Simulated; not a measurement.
# Hf/AlN/ZrN: conductance against the thickness of the layer, part 7 of 7

Aim: the conductance of Hf/AlN/ZrN junctions as the barrier thickens. The lower electrode is Hf hcp(0001), the upper one ZrN rock salt(111); the barrier is AlN zinc blende(111) (whole bilayers). In the first transport cell, after relaxation, the nearest pair of electrode and barrier is Hf–N at 2.48 Å, at a slant, at the lower face and Zr–Al at 3.27 Å, at a slant, at the upper one. All share a net of side 3.111 Å, which strains the lower electrode by -2.8 %, the upper one by -4.4 % and the barrier by +0.0 %, against typed lattice constants near PBE's. The first steps treat the bulk electrodes alone.

PBE DFT, plane waves, PAW files (the session's first sound run).

So far. Step 6 (Conductance on a fine mesh, atomic planes in the …): G = 6.6e12 S/m² (1/G = 0.151 Ω µm²). The largest error estimate is 115 %, from the leads' potential steps. In the worse lead the potential repeats within 79 meV, which the program flags as too much for a lead, so G carries that doubt. By hand, Landauer's formula with T at one energy: G = (e²/h) ΣT / A = 3.874e-5 S × 0.0131 / 8.382 Å² = 6.1e12 S/m², with T summed over both spins.

**12. Conductance, 44 atoms**

Level of this step: PBE DFT, plane waves, PAW files; ballistic transmission by layer matching between semi-infinite leads.

System of this step: Hf/AlN/ZrN. The cell holds 44 atoms: 11 Hf, 16 N, 9 Al and 8 Zr. Its edges and angles: a = 3.111 Å, b = 3.111 Å, c = 84.586 Å, α = 90.0°, β = 90.0°, γ = 120.0°. Regions: left electrode, 11 atoms (11 Hf); barrier, 18 atoms (9 N and 9 Al); right electrode, 15 atoms (8 Zr and 7 N). Vacuum lies along c.

Barrier layers are added or taken out in the middle, and the relaxed faces stay.

input.yaml

```yaml
crystal:
  lattice:
    - [3.111, 0.0, 0.0]
    - [-1.5555, 2.6942050312, 0.0]
    - [0.0, 0.0, 84.5862928881]
  atoms:
    - { symbol: Hf, position: [0.0, 0.0, 0.0827557251] }
    - { symbol: Hf, position: [0.33333333, 0.66666667, 0.1133826367] }
    - { symbol: Hf, position: [0.0, 0.0, 0.1440095484] }
    - { symbol: Hf, position: [0.33333333, 0.66666667, 0.17463646] }
    - { symbol: Hf, position: [0.0, 0.0, 0.2052633717] }
    - { symbol: Hf, position: [0.33333333, 0.66666667, 0.2358902833] }
    - { symbol: Hf, position: [0.0, 0.0, 0.266517195] }
    - { symbol: Hf, position: [0.33333333, 0.66666667, 0.2971441066] }
    - { symbol: Hf, position: [0.0, 0.0, 0.3277710182] }
    - { symbol: Hf, position: [0.33333333, 0.66666667, 0.3583979299] }
    - { symbol: Hf, position: [0.0, 0.0, 0.3886552756] }
    - { symbol: "N", position: [0.33333333, 0.66666667, 0.4088363072] }
    - { symbol: Al, position: [0.66666667, 0.33333333, 0.4175011866] }
    - { symbol: "N", position: [0.66666667, 0.33333333, 0.4394607025] }
    - { symbol: Al, position: [0.0, 0.0, 0.4476167683] }
    - { symbol: "N", position: [0.0, 0.0, 0.4696458839] }
    - { symbol: Al, position: [0.33333333, 0.66666667, 0.4778019497] }
    - { symbol: "N", position: [0.33333333, 0.66666667, 0.4998310653] }
    - { symbol: Al, position: [0.66666667, 0.33333333, 0.5079871311] }
    - { symbol: "N", position: [0.66666667, 0.33333333, 0.5300162466] }
    - { symbol: Al, position: [0.0, 0.0, 0.5381723124] }
    - { symbol: "N", position: [0.0, 0.0, 0.560201428] }
    - { symbol: Al, position: [0.33333333, 0.66666667, 0.5683574938] }
    - { symbol: "N", position: [0.33333333, 0.66666667, 0.5903866094] }
    - { symbol: Al, position: [0.66666667, 0.33333333, 0.5985426752] }
    - { symbol: "N", position: [0.66666667, 0.33333333, 0.6205717908] }
    - { symbol: Al, position: [0.0, 0.0, 0.6287278566] }
    - { symbol: "N", position: [0.0, 0.0, 0.6507569721] }
    - { symbol: Al, position: [0.33333333, 0.66666667, 0.659565123] }
    - { symbol: Zr, position: [0.66666667, 0.33333333, 0.6918346724] }
    - { symbol: "N", position: [0.0, 0.0, 0.7060891481] }
    - { symbol: Zr, position: [0.33333333, 0.66666667, 0.7223318501] }
    - { symbol: "N", position: [0.66666667, 0.33333333, 0.7385745522] }
    - { symbol: Zr, position: [0.0, 0.0, 0.7548172543] }
    - { symbol: "N", position: [0.33333333, 0.66666667, 0.7710599563] }
    - { symbol: Zr, position: [0.66666667, 0.33333333, 0.7873026584] }
    - { symbol: "N", position: [0.0, 0.0, 0.8035453605] }
    - { symbol: Zr, position: [0.33333333, 0.66666667, 0.8197880625] }
    - { symbol: "N", position: [0.66666667, 0.33333333, 0.8360307646] }
    - { symbol: Zr, position: [0.0, 0.0, 0.8522734667] }
    - { symbol: "N", position: [0.33333333, 0.66666667, 0.8685161687] }
    - { symbol: Zr, position: [0.66666667, 0.33333333, 0.8847588708] }
    - { symbol: "N", position: [0.0, 0.0, 0.9010015729] }
    - { symbol: Zr, position: [0.33333333, 0.66666667, 0.9172442749] }
kpoints:
  mp_grid: { grid: [12, 12, 1] }
scf:
  occupations: { method: fermi_dirac, width: 0.1 }
  max_iter: 150
hamiltonian:
  xc: pbe
output:
  transmission:
    kmesh: [30, 30]
    e_range: [-0.26, 0.27]
    de: 0.0375
    leads: [[4, 6], [36, 38]]
```

Command:

```
$ dft run input.yaml --threads 4 --pin off --max-ram 12288MiB --backend cpu --events-out ev --progress --plain --runs-dir out
```

Numbers of over 12 decimals in the logs are rounded to 6 here.

The program printed:

```text
Engine: dft, x86_64-unknown-linux-gnu
Pseudopotentials: kind: paw
Pseudopotential: Hf, paw, valence charge 26, recommended cutoff 420 eV (normal), Hf.paw
Pseudopotential: N, paw, valence charge 5, recommended cutoff 420 eV (normal), N.paw
Pseudopotential: Al, paw, valence charge 3, recommended cutoff 420 eV (normal), Al.paw
Pseudopotential: Zr, paw, valence charge 12, recommended cutoff 420 eV (normal), Zr.paw
Functional definition: PBE
  parameter kappa = 0.804
  parameter beta = 0.066725
  exchange = pbe_x(kappa = kappa, mu = beta*pi^2/3)
  correlation = pbe_c(beta = beta)
Crystal: 44 atoms, lattice volume = 708.975 Å³
Basis set: ecut = 420 eV, 13771 PW (Γ)
Bands: 294, of which v1, the nominal top of the filled ones, is band 245 counted from 1 (244 counted from 0)
Symmetry: 6 space group operations
Space group: P3m1 (ITA 156), of the structure as read, at distance tolerance 8.9e-5 Å
k-points: 19 of 144 (time reversal used)
Non-local potential: Hf, projectors of the file, l = 0: 3, l = 1: 2, l = 2: 2, l = 3: 3
Non-local potential: N, projectors of the file, l = 0: 2, l = 1: 2, l = 2: 1
Non-local potential: Al, projectors of the file, l = 0: 2, l = 1: 2, l = 2: 1
Non-local potential: Zr, projectors of the file, l = 0: 3, l = 1: 2, l = 2: 2, l = 3: 2
PAW form: soft (Blöchl's): semilocal exchange-correlation on the pseudo side does not see the compensation charge
PAW one-centre angular grid: Hf, 590 points (default); XC on 64 Gauss nodes
PAW one-centre angular grid: N, 110 points (default); XC on 64 Gauss nodes
PAW one-centre angular grid: Al, 110 points (default); XC on 64 Gauss nodes
PAW one-centre angular grid: Zr, 590 points (default); XC on 64 Gauss nodes
Initial density: superposition of atomic densities (neutral atoms: chi_scale 0, normalization atom), corrected by the library's trained network
Initial wavefunctions: pseudopotential atomic-orbital guess
Functional: x = pbe(κ = 0.804, μ = 0.219515), c = pbe(β = 0.066725)
SCF iter   1: F=—  HF=-217434.855321 eV  |F-HF|=—  |Δ(HF+E_count)|=         —  Δρ=2.01e-2  dr2=2.46e3  ethr=1.77e-3  ⟨swp⟩=7.3  Hψ=22650  notcnv=0  defer=86
preconditioner: auto → LDOS  [metal: Δε(μ)=0.016 eV  Ē_g=15.797 eV  σ=0.100 eV  W_gap=0.04  n_scr=242 (ndim 8)  ℏωp=29.6 eV  f_vac=0.125  D(μ)=18.94/eV (n_scr^D=58)  β→1.0]
Error: SIGTERM received: cancelled by the caller after 1 completed SCF iterations
```

Run time: 2 min. Hardware: 4 threads of AMD EPYC 7571, shared host; peak memory 5.4 GiB.

The run was cut off at its time limit.

The program's message: “Error: SIGTERM received: cancelled by the caller after 1 completed SCF iterations”

**13. Fit against thickness**

This step: Fit of the logarithm of the conductance against the barrier's thickness, from PBE DFT, plane waves, PAW files.

No new run: the transmissions are set side by side. Too few thicknesses, or no steady fall, allow no fit.

**14. Outcome**

* 1/G at 7.77 Å gap: 0.151 Ω um²
* 1/G at 10.3 Å gap: 2.04 Ω um²

Two thicknesses are at hand, so there is no fit; between them it falls as exp(−βd) with β = 1.0 Å⁻¹. At the Fermi level the layers of the barrier in the wide-window run (6 planes) hold from 0.0048 to 0.066 states an eV and atom. The program's largest error estimate on these conductances is 190 %, from the leads' potential steps, in the run that gave 4.9e11 S/m², so that value may be off by a large factor, and what is derived from it shares the doubt. In 2 of these 2 runs a lead's potential steps by more than 25 meV, which the program flags as too much. No spin-orbit coupling, phonons, disorder or image charges enter; the interfaces are ordered, one cell wide and lattice-matched by strain. Semilocal gaps are too small, which can bring a band edge of the barrier nearer to the Fermi level than it is.

[Logs are printed without paths, hosts, clocks, repeated set-up lines and the standing remarks that a program may print on its own settings, such as how far it seeks lower states.]

[Hosts, paths, dates, database ids (printed as entryN), source tags and the programs' standing remarks are cut or masked in the printed files.]
